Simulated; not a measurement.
## SnPt (model cell, started as CsCl type): phonon inputs changed

Which inputs matter for the phonons of SnPt (model cell, started as CsCl type), and which break the run?

Method: DFT PBE, scalar-relativistic, plane waves, PAW.

The structure was built from a prototype and need not be the compound's stable phase.

## Step 1: The structure

The structure is cubic, space group Pm-3m (No. 221). Conventional cell: a = 3.381 Å, b = 3.381 Å, c = 3.381 Å, α = 90.00°, β = 90.00°, γ = 90.00°. Nearest to Pt lie 8 Sn at 2.93 Å. Nearest to Sn lie 8 Pt at 2.93 Å. Farther neighbours are not listed.

## Step 2: Response at finite wavevector

The cell comes from relaxations at this level that are not shown. Stability and thermal properties need the whole zone. Linear response on a 4×4×4 q mesh gives force constants as far as a supercell of that size would.

File input.yaml:

```yaml
crystal:
  lattice:
    - [3.3808514485, 0.0, 0.0]
    - [0.0, 3.3808514485, 0.0]
    - [0.0, 0.0, 3.3808514485]
  atoms:
    - { symbol: Pt, position: [0.0, 0.0, 0.0] }
    - { symbol: Sn, position: [0.5, 0.5, 0.5] }
kpoints:
  mp_grid: { grid: [12, 12, 12] }
hamiltonian:
  xc: pbe
scf:
  occupations: { method: methfessel_paxton, width: 0.15 }
output:
  eigenvalues: true
phonons:
  method: dfpt
  qmesh: [4, 4, 4]
  temperatures: { t_max: 1000, t_step: 50 }
  qpath:
    path:
      - [[0.0, 0.0, 0.0], [0.0, 0.5, 0.0], [0.5, 0.5, 0.0], [0.0, 0.0, 0.0], [0.5, 0.5, 0.5], [0.0, 0.5, 0.0]]
      - [[0.5, 0.5, 0.5], [0.5, 0.5, 0.0]]
    npoints: 10
```

Command:

```bash
$ dft run input.yaml --threads 4 --pin off --max-ram 7168MiB --backend cpu --events-out ev --progress --plain --runs-dir out
```

Numbers of over 12 decimals in the logs are rounded to 6 here.

Output:

```text
Engine: dft, x86_64-unknown-linux-gnu
Pseudopotentials: kind: paw
Pseudopotential: Pt, paw, valence charge 18, recommended cutoff 420 eV (normal), Pt.paw
Pseudopotential: Sn, paw, valence charge 14, recommended cutoff 420 eV (normal), Sn.paw
Functional definition: PBE
  parameter kappa = 0.804
  parameter beta = 0.066725
  exchange = pbe_x(kappa = kappa, mu = beta*pi^2/3)
  correlation = pbe_c(beta = beta)
Crystal: 2 atoms, lattice volume = 38.644 Å³
Basis set: ecut = 420 eV, 739 PW (Γ), exchange–correlation on 48×48×48 points (8 copies of the dense FFT grid, shifted against one another)
Bands: 20, of which v1, the nominal top of the filled ones, is band 16 counted from 1 (15 counted from 0)
Symmetry: 48 space group operations
k-points: 84 of 1728
Non-local potential: Pt, projectors of the file, l = 0: 3, l = 1: 2, l = 2: 2, l = 3: 1
Non-local potential: Sn, projectors of the file, l = 0: 2, l = 1: 2, l = 2: 2, l = 3: 2
PAW form: soft (Blöchl's): semilocal exchange-correlation on the pseudo side does not see the compensation charge
PAW one-centre angular grid: Pt, 590 points (default); XC on 64 Gauss nodes
PAW one-centre angular grid: Sn, 590 points (default); XC on 64 Gauss nodes
Initial density: superposition of atomic densities (neutral atoms: chi_scale 0, normalization atom), corrected by the library's trained network
Initial wavefunctions: pseudopotential atomic-orbital guess
Functional: x = pbe(κ = 0.804, μ = 0.219515), c = pbe(β = 0.066725)
SCF iter   1: F=—  HF=-18547.646165 eV  |F-HF|=—  |Δ(HF+E_count)|=         —  Δρ=2.39e-3  dr2=1.93e-3  ethr=1.77e-3  ⟨swp⟩=5.2  Hψ=7314  notcnv=0
preconditioner: auto → Kerker (q_TF=auto, 2.644 Å⁻¹)  [metal: Δε(μ)=0.035 eV  Ē_g=15.954 eV  σ=0.150 eV  W_gap=0.19  n_scr=18 (ndim 8)  ℏωp=29.3 eV  f_vac=0.000  D(μ)=1.21/eV (n_scr^D=6)]
SCF iter   2: F=—  HF=-18547.645501 eV  |F-HF|=—  |Δ(HF+E_count)|=   6.63e-4  S|Δr|=    0.00e0  Δρ=1.41e-3  dr2=5.19e-4  ethr=6.03e-6  ⟨swp⟩=2.4  Hψ=3059  notcnv=0
SCF iter   3: F=—  HF=-18547.645527 eV  |F-HF|=—  |Δ(HF+E_count)|=   2.53e-5  S|Δr|=    0.00e0  Δρ=3.60e-4  dr2=6.22e-5  ethr=1.62e-6  ⟨swp⟩=2.5  Hψ=2377  notcnv=0
SCF iter   4: F=—  HF=-18547.645510 eV  |F-HF|=—  |Δ(HF+E_count)|=   1.65e-5  S|Δr|=    0.00e0  Δρ=9.77e-5  dr2=3.82e-6  ethr=1.94e-7  ⟨swp⟩=2.0  Hψ=1973  notcnv=0
SCF iter   5: F=—  HF=-18547.645508 eV  |F-HF|=—  |Δ(HF+E_count)|=   2.35e-6  S|Δr|=    0.00e0  Δρ=2.16e-5  dr2=1.30e-7  ethr=1.19e-8  ⟨swp⟩=2.2  Hψ=2595  notcnv=0
SCF iter   6: F=—  HF=-18547.645511 eV  |F-HF|=—  |Δ(HF+E_count)|=   3.05e-6  S|Δr|=    0.00e0  Δρ=5.24e-6  dr2=7.92e-9  ethr=4.07e-10  ⟨swp⟩=2.3  Hψ=2656  notcnv=0
SCF iter   7: F=—  HF=-18547.645511 eV  |F-HF|=—  |Δ(HF+E_count)|=   3.60e-9  S|Δr|=    0.00e0  Δρ=1.03e-6  dr2=4.98e-10  ethr=2.48e-11  ⟨swp⟩=2.0  Hψ=2633  notcnv=0
SCF iter   8: F=-18547.645511 eV  HF=-18547.645511 eV  |F-HF|=3.64e-12  |Δ(HF+E_count)|=  5.09e-11  S|Δr|=    0.00e0  Δρ=1.86e-7  dr2=7.57e-12  ethr=1.00e-12  ⟨swp⟩=4.8  Hψ=8762  notcnv=0
SCF 1 converged in 8 iterations: F = -18547.645511 eV  dr2 = 7.57e-12
  greatest PAW one-centre occupation: 1.000 electrons in one spin orbital (limit 2), on the Pt atom at site 0 (counted from 0), in its partial waves of l = 0
Initial density: read from a saved state, or passed on in memory by an earlier SCF of this step, an earlier step, the calling program or the single point that the run made first
iter 1 solved again at ethr=1.38e-8 eV; its pass at ethr=3.10e-3 eV (dr2=4.42e-6 eV) is discarded
SCF iter   1: F=—  HF=-18547.645508 eV  |F-HF|=—  |Δ(HF+E_count)|=         —  Δρ=6.37e-7  dr2=1.09e-10  ethr=1.38e-8  ⟨swp⟩=4.3  Hψ=12947  notcnv=0
eigensolver tolerance schedule: the retry pair's looser diagonalisation over-reported the residual by 40625.32 of it (diagonalisation noise at 0.22 of the residual, at the tolerance the schedule requests for it); recorded, not acted on — ethr = c·dr2/N_el stays at c = 1.0e-1
preconditioner: auto → Kerker (q_TF=auto, 2.644 Å⁻¹)  [metal: Δε(μ)=0.027 eV  Ē_g=15.937 eV  σ=0.150 eV  W_gap=0.15  n_scr=18 (ndim 8)  ℏωp=29.3 eV  f_vac=0.000  D(μ)=1.22/eV (n_scr^D=6)]
SCF iter   2: F=—  HF=-18547.645511 eV  |F-HF|=—  |Δ(HF+E_count)|=   2.57e-6  S|Δr|=    0.00e0  Δρ=4.20e-7  dr2=8.31e-11  ethr=1.00e-12  ⟨swp⟩=2.9  Hψ=3510  notcnv=0
SCF iter   3: F=—  HF=-18547.645511 eV  |F-HF|=—  |Δ(HF+E_count)|=  1.82e-11  S|Δr|=    0.00e0  Δρ=2.43e-7  dr2=2.62e-11  ethr=1.00e-12  ⟨swp⟩=1.0  Hψ=1680  notcnv=0
SCF iter   4: F=-18547.645511 eV  HF=-18547.645511 eV  |F-HF|=7.28e-12  |Δ(HF+E_count)|=  3.64e-12  S|Δr|=    0.00e0  Δρ=7.89e-8  dr2=2.33e-12  ethr=1.00e-12  ⟨swp⟩=1.5  Hψ=3876  notcnv=0
SCF 2 converged in 4 iterations: F = -18547.645511 eV  dr2 = 2.33e-12
phonons: the bands overlap, so this run is a metal and interpolates without the dipole-dipole term. If the crystal is really an insulator or semiconductor, its LO-TO splitting is missing
NSCF: frozen V_eff on 84 k-points
NSCF: frozen V_eff on 196 k-points
DFPT response loops at q = (0, 0, 0) (fractional): preconditioner auto → Kerker (q_TF=auto, 2.644 Å⁻¹) (partly filled bands, converged f_vac=0.000); β = 1.00, the filter's whole step (`scf.mixing.beta` (0.50) is not read by the response loops under this deck's `scf.mixing.preconditioner`; to damp them name `kerker` or `kerker_dos`, under which they read `scf.mixing.beta`, and type it under 1.00, their step now; both keys bind the ground state too); Broyden in place of MSR1
NSCF: frozen V_eff on 1176 k-points
DFPT response loops at q = (0, 0, 0.25) (fractional): mixed as the last ones told, above
NSCF: frozen V_eff on 686 k-points
DFPT response loops at q = (0, 0, -0.5) (fractional): mixed as the last ones told, above
NSCF: frozen V_eff on 2016 k-points
DFPT response loops at q = (0, 0.25, 0.25) (fractional): mixed as the last ones told, above
NSCF: frozen V_eff on 1176 k-points
DFPT response loops at q = (0, 0.25, -0.5) (fractional): mixed as the last ones told, above
NSCF: frozen V_eff on 686 k-points
DFPT response loops at q = (0, -0.5, -0.5) (fractional): mixed as the last ones told, above
NSCF: frozen V_eff on 1872 k-points
DFPT response loops at q = (0.25, 0.25, 0.25) (fractional): mixed as the last ones told, above
NSCF: frozen V_eff on 2016 k-points
DFPT response loops at q = (0.25, 0.25, -0.5) (fractional): mixed as the last ones told, above
NSCF: frozen V_eff on 1176 k-points
DFPT response loops at q = (0.25, -0.5, -0.5) (fractional): mixed as the last ones told, above
NSCF: frozen V_eff on 392 k-points
DFPT response loops at q = (-0.5, -0.5, -0.5) (fractional): mixed as the last ones told, above
SCF converged after 8 iterations
Stability not checked: this state was not tested for a lower state beside it, because cold or Methfessel-Paxton smearing, or corrected tetrahedra, fill the levels in a way that the test cannot read (fill_not_monotonic; see scf.lower_state_search)
Free energy (F): -18547.645511 eV
Harris-Foulkes:  -18547.645511 eV  (|F-HF|=3.64e-12)
Internal energy: -18547.644956 eV  (E = F + TS)
E sigma→0 (E₀):  -18547.645372 eV
Entropy (-TS):   -0.000555 eV (-0.277 meV/atom)
Fermi energy:    17.167225 eV
--- Per-component energies (eV) ---
  E_band       = -235.147886
  E_kinetic    = 826.792546
  E_local      = -2422.935059  (includes V_loc(G=0)·N_el)
  E_nonlocal   = 169.128330
  E_hartree    = 1119.269213
  E_xc         = -644.456895
  E_vxc        = -399.152324  (∫ρ·V_xc dr)
  E_paw        = -13592.731531  (= ΣΔE_a)
  E_vpaw       = -647.519872  (= ΣTr[D̂ρ^β])
  E_aug_tail   = 0.000195  (compensation charges beyond the density's cutoff)
  E_ewald      = -4002.711756
  E_smearing   = -0.000555  (= −TS)
  E_closure    = 0.000000  (closes the sum)
  Σ components = -18547.645511   (vs F -18547.645511, Δ=0.00e0)
--- Band table (eV; the first three rows and the last of 84) ---
  k-point 0: bands = [... 12 lower, 14.8225, 14.8225, 14.8225, 19.1417, 19.1417, 19.1417, 21.6444, 26.2671]
  k-point 1: bands = [... 12 lower, 14.7025, 14.7025, 14.8221, 18.2816, 19.3807, 19.3807, 22.3240, 26.1375]
  k-point 2: bands = [... 12 lower, 14.4162, 14.4162, 14.8210, 16.9463, 20.0244, 20.0244, 23.1403, 25.7992]
  k-point 83: bands = [... 12 lower, 13.2510, 15.6629, 15.6629, 19.3232, 19.3232, 19.3232, 19.3275, 20.6425]
--- Phonons (Γ-DFPT): 2 representative perturbations + reference (Σ response iterations 6) ---
  ASR residual: 1.647e-4 → 0.000e0 eV/Å²; symmetrization residual: 3.937e-5 eV/Å²
  ASR residual per site (eV/Å²): 6.16e-5 1.65e-4
  Γ frequencies (cm⁻¹): 0.00 0.00 0.00 72.75 72.75 72.75
--- Phonons (arbitrary-q DFPT): 10 irreducible q on the 4×4×4 mesh ---
  q = [0.0000, 0.0000, 0.0000] (star 1, of the zone-centre solve; hermiticity 5.48e-5, symmetrization 3.67e-12): -0.00 0.00 0.00 72.75 72.75 72.75
  q = [0.0000, 0.0000, 0.2500] (star 6, 4 solved perturbations in 1848 linear systems a pass and spin channel, the states on 588 of 1728 k-point pairs; hermiticity 1.24e-5, symmetrization 6.32e-13): 20.33 20.33 39.01 76.68 76.68 116.54
  q = [0.0000, 0.0000, -0.5000] (star 3, 4 solved perturbations in 1078 linear systems a pass and spin channel, the states on 343 of 1728 k-point pairs; hermiticity 7.00e-9, symmetrization 3.07e-10): 39.25 44.71 44.71 71.26 71.26 155.95
  q = [0.0000, 0.2500, 0.2500] (star 12, 4 solved perturbations in 3108 linear systems a pass and spin channel, the states on 1008 of 1728 k-point pairs; hermiticity 1.39e-5, symmetrization 1.53e-13): 11.19 26.31 40.42 69.69 106.64 121.33
  q = [0.0000, 0.2500, -0.5000] (star 12, 6 solved perturbations on 588 of 1728 k-point pairs; hermiticity 6.80e-6, symmetrization 5.51e-9): -32.67 37.45 43.53 63.01 110.25 143.93
  q = [0.0000, -0.5000, -0.5000] (star 3, 4 solved perturbations in 1078 linear systems a pass and spin channel, the states on 343 of 1728 k-point pairs; hermiticity 7.22e-6, symmetrization 2.06e-10): -44.95 -44.95 -12.26 53.40 131.64 131.64
  q = [0.2500, 0.2500, 0.2500] (star 8, 2 solved perturbations on 936 of 1728 k-point pairs; hermiticity 4.36e-6, symmetrization 1.52e-12): 12.88 31.11 31.11 109.77 109.77 118.83
  q = [0.2500, 0.2500, -0.5000] (star 12, 4 solved perturbations in 3108 linear systems a pass and spin channel, the states on 1008 of 1728 k-point pairs; hermiticity 8.54e-7, symmetrization 1.89e-9): -38.29 16.51 53.24 102.57 108.20 135.23
  q = [0.2500, -0.5000, -0.5000] (star 6, 4 solved perturbations in 1848 linear systems a pass and spin channel, the states on 588 of 1728 k-point pairs; hermiticity 3.06e-6, symmetrization 1.42e-9): 23.47 23.47 45.14 96.20 131.51 131.51
  q = [-0.5000, -0.5000, -0.5000] (star 1, 2 solved perturbations on 196 of 1728 k-point pairs; hermiticity 4.93e-11, symmetrization 2.46e-11): 59.26 59.26 59.26 121.46 121.46 121.46
  sum rule: each row above includes the acoustic sum rule's correction from the zone centre's row sums; it moved no ω² by more than (0.61 cm⁻¹)²
  mesh force constants: q→R imaginary residual 3.01e-18; ASR residual 1.647e-4 → 0.000e0 eV/Å²; symmetrization residual 2.665e-15 eV/Å²
  interpolated dispersion: 62 rows × 6 modes
  density of states and harmonic sums: on the 20×20×20 q-mesh, interpolated from the force constants of a 4×4×4 supercell (no non-analytic term)
  largest difference from the sums on the solved wave vectors: F 5.33e-2 eV, S 6.94e-5 and C_V 1.61e-5 eV/K
  zero-point energy: 0.024332 eV/cell   skipped modes (ω ≤ 0): 205, of them read as no rigid motion or as one in doubt: 202 (7.494e-1 modes/cell left out, lowest -44.95 cm⁻¹)   left out of the sums: 1.25e-1 of the cell's modes: C_V's classical limit lies that fraction below 3 k_B per atom; for a crystal, a wire or a layer, F and S can be off by more, and a phonons.interpolated_qmesh denser along its periods is the remedy for the sampling
```

Wall time 7.3 min (4 threads of Intel Xeon Platinum 8259CL at 2.50GHz (Skylake/Cascade Lake), shared host); peak memory 2.1 GiB; 20 min of CPU time.

This step gave:

```
volume per atom                                         : 19.32 Å³
gap on the k-mesh                                       : 0 eV
sum-rule residual before enforcement                    : 1.65e-4 eV/Å²
lowest frequency on the path                            : -44.95 cm⁻¹
point group                                             : m-3m
highest frequency on the path or at a solved wavevector : 156 cm⁻¹
highest optical mode at the zone centre (no LO-TO term) : 72.75 cm⁻¹
lowest optical zone-centre mode                         : 72.75 cm⁻¹
lowest mode on the q mesh (acoustic modes at Γ apart)   : -44.95 cm⁻¹
```

Frequencies (cm⁻¹) solved at each irreducible wavevector; negative means imaginary. Frequencies by wavevector, by row:

```csv
q in reciprocal lattice units,star,mode 1,mode 2,mode 3,mode 4,mode 5,mode 6
0 0 0,1,0,0,0,72.8,72.8,72.8
0 0 0.25,6,20.3,20.3,39,76.7,76.7,116.5
0 0 -0.5,3,39.2,44.7,44.7,71.3,71.3,155.9
0 0.25 0.25,12,11.2,26.3,40.4,69.7,106.6,121.3
0 0.25 -0.5,12,-32.7,37.5,43.5,63,110.2,143.9
0 -0.5 -0.5,3,-45,-45,-12.3,53.4,131.6,131.6
0.25 0.25 0.25,8,12.9,31.1,31.1,109.8,109.8,118.8
0.25 0.25 -0.5,12,-38.3,16.5,53.2,102.6,108.2,135.2
0.25 -0.5 -0.5,6,23.5,23.5,45.1,96.2,131.5,131.5
-0.5 -0.5 -0.5,1,59.3,59.3,59.3,121.5,121.5,121.5
```

Symmetry leaves 10 wavevectors to solve. The lowest mode among them, the acoustic zeros apart, lies at q = (0, -0.5, -0.5) and is imaginary, 45.0i cm⁻¹, so the energy falls along it.

(Continued in part 2 of 2.)

[Logs are printed without paths, hosts, clocks, repeated set-up lines and the standing remarks that a program may print on its own settings, such as how far it seeks lower states.]

[Hosts, paths, dates, database ids (printed as entryN), source tags and the programs' standing remarks are cut or masked in the printed files.]
